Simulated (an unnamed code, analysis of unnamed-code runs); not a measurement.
## BN (P6_3/mmc): the host for defect calculations

Aim: the runs on the perfect crystal BN (P6_3/mmc) that a defect calculation needs first.

Main program and level: unnamed code; plane-wave PAW DFPT, PBE; dielectric tensors, Born charges and zone-centre modes of the host, in the first sound run; inputs show where later runs differ.

### 1. Set-up

The structure is hexagonal, space group P6_3/mmc (No. 194). Conventional cell: a = 2.504 Å, b = 2.504 Å, c = 6.661 Å, α = 90.00°, β = 90.00°, γ = 120.00°. Nearest to B lie 3 N at 1.45 Å. Nearest to N lie 3 B at 1.45 Å. Farther neighbours and most contacts between anions are not listed.

### 2. Dielectric tensors of the host

The response to a uniform electric field gives the electronic dielectric tensor.

eps/input.yaml reads:

```yaml
crystal:
  lattice:
    - [2.504, 0.0, 0.0]
    - [-1.252, 2.168528, 0.0]
    - [0.0, 0.0, 6.661]
  atoms:
    - { symbol: B, position: [0.3333333333, 0.6666666667, 0.25] }
    - { symbol: B, position: [0.6666666667, 0.3333333333, 0.75] }
    - { symbol: "N", position: [0.6666666667, 0.3333333333, 0.25] }
    - { symbol: "N", position: [0.3333333333, 0.6666666667, 0.75] }
basis:
  ecutwfc: 420
hamiltonian:
  xc: pbe
kpoints:
  mp_grid: { grid: [11, 11, 4] }
scf:
  occupations: { method: fixed }
  max_iter: 100
phonons:
  method: dfpt
  dielectric: true
  rigid_motions: translations
```

Launch:

```bash
dft run input.yaml --threads 4 --pin off --max-ram 7536MiB --backend cpu --events-out ev --progress --plain --runs-dir out
```

Numbers of over 12 decimals in the logs are rounded to 6 here.

The program printed:

```text
[... repeated set-up lines and file paths are left out, and long positions are rounded to six places ...]
Engine: dft, x86_64-unknown-linux-gnu
Pseudopotentials: kind: paw
Pseudopotential: B, paw, valence charge 3, recommended cutoff 420 eV (normal), B.paw
Pseudopotential: N, paw, valence charge 5, recommended cutoff 420 eV (normal), N.paw
Functional definition: PBE
  parameter kappa = 0.804
  parameter beta = 0.066725
  exchange = pbe_x(kappa = kappa, mu = beta*pi^2/3)
  correlation = pbe_c(beta = beta)
Crystal: 4 atoms, lattice volume = 36.169 Å³
Basis set: ecut = 420 eV, 713 PW (Γ), exchange–correlation on 36×36×96 points (8 copies of the dense FFT grid, shifted against one another)
Bands: 12, of which v1, the nominal top of the filled ones, is band 8 counted from 1 (7 counted from 0)
Symmetry: 24 space group operations
k-points: 138 of 484 (irreducible under 2 space group operations, time reversal used)
Non-local potential: B, projectors of the file, l = 0: 2, l = 1: 2, l = 2: 1
Non-local potential: N, projectors of the file, l = 0: 2, l = 1: 2, l = 2: 1
PAW form: soft (Blöchl's): semilocal exchange-correlation on the pseudo side does not see the compensation charge
PAW one-centre angular grid: B, 110 points (default); XC on 64 Gauss nodes
PAW one-centre angular grid: N, 110 points (default); XC on 64 Gauss nodes
Initial density: superposition of atomic densities (neutral atoms: chi_scale 0, normalization atom), corrected by the library's trained network
Initial wavefunctions: pseudopotential atomic-orbital guess
Functional: x = pbe(κ = 0.804, μ = 0.219515), c = pbe(β = 0.066725)
SCF iter   1: F=—  HF=-1084.807897 eV  |F-HF|=—  |Δ(HF+E_count)|=         —  Δρ=1.51e-3  dr2=2.20e-4  ethr=1.77e-3  ⟨swp⟩=5.1  Hψ=8664  notcnv=0  defer=245
preconditioner: auto → none  [insulator: Δε(μ)=4.332 eV  Ē_g=15.836 eV  n_scr=4 (ndim 8)  ℏωp=24.7 eV  f_vac=0.024  ε∞_Penn≈3.4]
SCF iter   2: F=—  HF=-1084.808939 eV  |F-HF|=—  |Δ(HF+E_count)|=   1.04e-3  Δρ=7.52e-4  dr2=4.31e-5  ethr=1.38e-6  ⟨swp⟩=2.2  Hψ=4059  notcnv=0  defer=276
SCF iter   3: F=—  HF=-1084.809233 eV  |F-HF|=—  |Δ(HF+E_count)|=   2.94e-4  Δρ=3.51e-4  dr2=8.81e-6  ethr=2.69e-7  ⟨swp⟩=2.0  Hψ=2878  notcnv=0  defer=266
SCF iter   4: F=—  HF=-1084.809315 eV  |F-HF|=—  |Δ(HF+E_count)|=   8.16e-5  Δρ=1.94e-5  dr2=4.89e-8  ethr=5.51e-8  ⟨swp⟩=2.0  Hψ=2934  notcnv=0  defer=202
SCF iter   5: F=—  HF=-1084.809315 eV  |F-HF|=—  |Δ(HF+E_count)|=   7.00e-7  Δρ=4.31e-6  dr2=4.13e-9  ethr=3.06e-10  ⟨swp⟩=2.0  Hψ=2756  notcnv=0  defer=29
SCF iter   6: F=-1084.809315 eV  HF=-1084.809315 eV  |F-HF|=1.93e-10  |Δ(HF+E_count)|=   8.37e-9  Δρ=5.49e-7  dr2=5.39e-11  ethr=1.00e-12  ⟨swp⟩=6.6  Hψ=11364  notcnv=0
SCF 1 converged in 6 iterations: F = -1084.809315 eV  dr2 = 5.39e-11
  greatest PAW one-centre occupation: 0.797 electrons in one spin orbital (limit 2), on the N atom at site 3 (counted from 0), in its partial waves of l = 0
NSCF: frozen V_eff on 6 k-points
DFPT response loops at Γ: preconditioner auto → Resta (q_TF=auto, 2.382 Å⁻¹)  ε∞=3.7 (no band partly filled); β = 1.00, the filter's whole step (`scf.mixing.beta` (0.50) is not read by the response loops at its default; [...]
SCF converged after 6 iterations
Free energy (F): -1084.809315 eV
Harris-Foulkes:  -1084.809315 eV  (|F-HF|=1.93e-10)
Internal energy: -1084.809315 eV  (E = F + TS)
E sigma→0 (E₀):  -1084.809315 eV
Fermi energy:    4.741361 eV
--- Per-component energies (eV) ---
  E_band       = -38.478967
  E_kinetic    = 366.915866
  E_local      = -696.277662  (includes V_loc(G=0)·N_el)
  E_nonlocal   = 115.662290
  E_hartree    = 224.882388
  E_xc         = -184.452294
  E_vxc        = -228.846859  (∫ρ·V_xc dr)
  E_paw        = -413.646746  (= ΣΔE_a)
  E_vpaw       = -45.697656  (= ΣTr[D̂ρ^β])
  E_aug_tail   = 0.000204  (compensation charges beyond the density's cutoff)
  E_ewald      = -497.893361
  E_smearing   = -0.000000  (= −TS)
  E_closure    = -0.000000  (closes the sum)
  Σ components = -1084.809315   (vs F -1084.809315, Δ=0.00e0)
--- Band table (eV; the first three rows and the last of 138) ---
  k-point 0: bands = [... 4 lower, 3.3834, 3.3834, 3.4182, 3.4182, 9.9562, 14.9923, 16.2895, 16.2895]
  k-point 1: bands = [... 4 lower, 3.3888, 3.3888, 3.4137, 3.4137, 10.6489, 14.0942, 16.3069, 16.3069]
  [... further k-points left out ...]
--- Phonons (Γ-DFPT): 4 representative perturbations + reference, on 138 of 484 k-points (Σ response iterations 12) ---
  k mesh reduced under 2 symmetry operations, with k and −k counted as one. Each operation leaves every solved perturbation unchanged. A smaller set is not considered because the run solves the response to a homogeneous field
  ASR residual: 2.016e-4 → 0.000e0 eV/Å²; symmetrization residual: 1.357e-6 eV/Å²
  ASR residual per site (eV/Å²): 2.02e-4 2.02e-4 1.71e-4 1.71e-4
  Γ frequencies (cm⁻¹): 0.00 0.00 0.00 44.61 44.61 120.51 744.18 794.92 1359.52 1359.52 1359.59 1359.59
  ε∞ (high-frequency dielectric tensor):
        4.731078    -0.000000     0.000000
        0.000000     4.731078     0.000000
       -0.000000    -0.000000     2.675699
  ε⁰ (static dielectric tensor: ions relaxed, cell fixed):
        6.509158    -0.000000    -0.000000
       -0.000000     6.509158     0.000000
       -0.000000     0.000000     3.114737
  ε⁰ − ε∞ (ionic part):
        1.778079    -0.000000    -0.000000
       -0.000000     1.778079     0.000000
       -0.000000     0.000000     0.439038
  softest optical mode at Γ: 44.61 cm⁻¹; the repairs (sum rule, projections) moved no ω² at Γ by more than (2.34 cm⁻¹)²
  Born effective charges Z* (e; rows j = field, columns β = displacement):
    site 0:
         2.71479    0.00000   -0.00000
        -0.00000    2.71479   -0.00000
         0.00000   -0.00000    0.73839
    site 1:
         2.71479    0.00000   -0.00000
        -0.00000    2.71479   -0.00000
         0.00000   -0.00000    0.73839
    site 2:
        -2.71479   -0.00000    0.00000
         0.00000   -2.71479    0.00000
         0.00000    0.00000   -0.73839
    site 3:
        -2.71479   -0.00000    0.00000
         0.00000   -2.71479    0.00000
         0.00000    0.00000   -0.73839
  Z* charge neutrality: 1.367e-5 e pre-enforcement
  k-mesh period / interband length: 27.5 Å / 1.32 Å = 20.92 at k = (0.0909, 0.4545, 0.2500), direct gap 4.912 eV — 14 or more, which is no proof of convergence
  optical modes at Γ without the LO–TO term, one row a degenerate level:
      ω (cm⁻¹)  modes    IR ((D/Å)²/amu)
         44.61      2             0.0000
        120.51      1             0.0000
        744.18      1             4.1233
        794.92      1             0.0000
       1359.52      2             0.0000
       1359.59      2           111.4740
  optical modes at Γ + LO–TO along q̂ = [1.0000, 0.0000, 0.0000]:
      ω (cm⁻¹)  modes    IR ((D/Å)²/amu)
         44.61      2             0.0000
        120.51      1             0.0000
        744.18      1             4.1233
        794.92      1             0.0000
       1359.52      2             0.0000
       1359.59      1            55.7370
       1594.74      1            55.7370
  optical modes at Γ + LO–TO along q̂ = [0.0000, 1.0000, 0.0000]:
      ω (cm⁻¹)  modes    IR ((D/Å)²/amu)
         44.61      2             0.0000
        120.51      1             0.0000
        744.18      1             4.1233
        794.92      1             0.0000
       1359.52      2             0.0000
       1359.59      1            55.7370
       1594.74      1            55.7370
  optical modes at Γ + LO–TO along q̂ = [0.0000, 0.0000, 1.0000]:
      ω (cm⁻¹)  modes    IR ((D/Å)²/amu)
         44.61      2             0.0000
        120.51      1             0.0000
        794.92      1             0.0000
        802.92      1             4.1233
       1359.52      2             0.0000
       1359.59      2           111.4740
```

Wall time 6.9 s (4 threads of Intel Xeon Platinum 8488C (Sapphire Rapids), shared host); peak memory 0.67 GiB.

Reading the cycles: dr2 is the Hartree energy of the density residual (eV), the measure of convergence; HF is the Harris–Foulkes estimate of the energy, which meets the free energy F at convergence.

Electronic dielectric tensor:

```
4.73 0.00 0.00
0.00 4.73 0.00
0.00 0.00 2.68
```

Static dielectric tensor:

```
6.51 0.00 0.00
0.00 6.51 0.00
0.00 0.00 3.11
```

The principal values of the electronic dielectric tensor are 2.68, 4.73 and 4.73. The principal values of the static dielectric tensor are 3.11, 6.51 and 6.51.

(Part 1 of 3 ends here.)

[Logs are printed without paths, hosts, clocks, repeated set-up lines and the standing remarks that a program may print on its own settings, such as how far it seeks lower states.]

[Hosts, paths, dates, database ids (printed as entryN), source tags and the programs' standing remarks are cut or masked in the printed files.]

[Runs of the host that timed out are not shown.]

[For some hosts the program warned that the k-mesh of the response run may be too coarse for force constants and the static dielectric constant; such warnings are not always shown.]
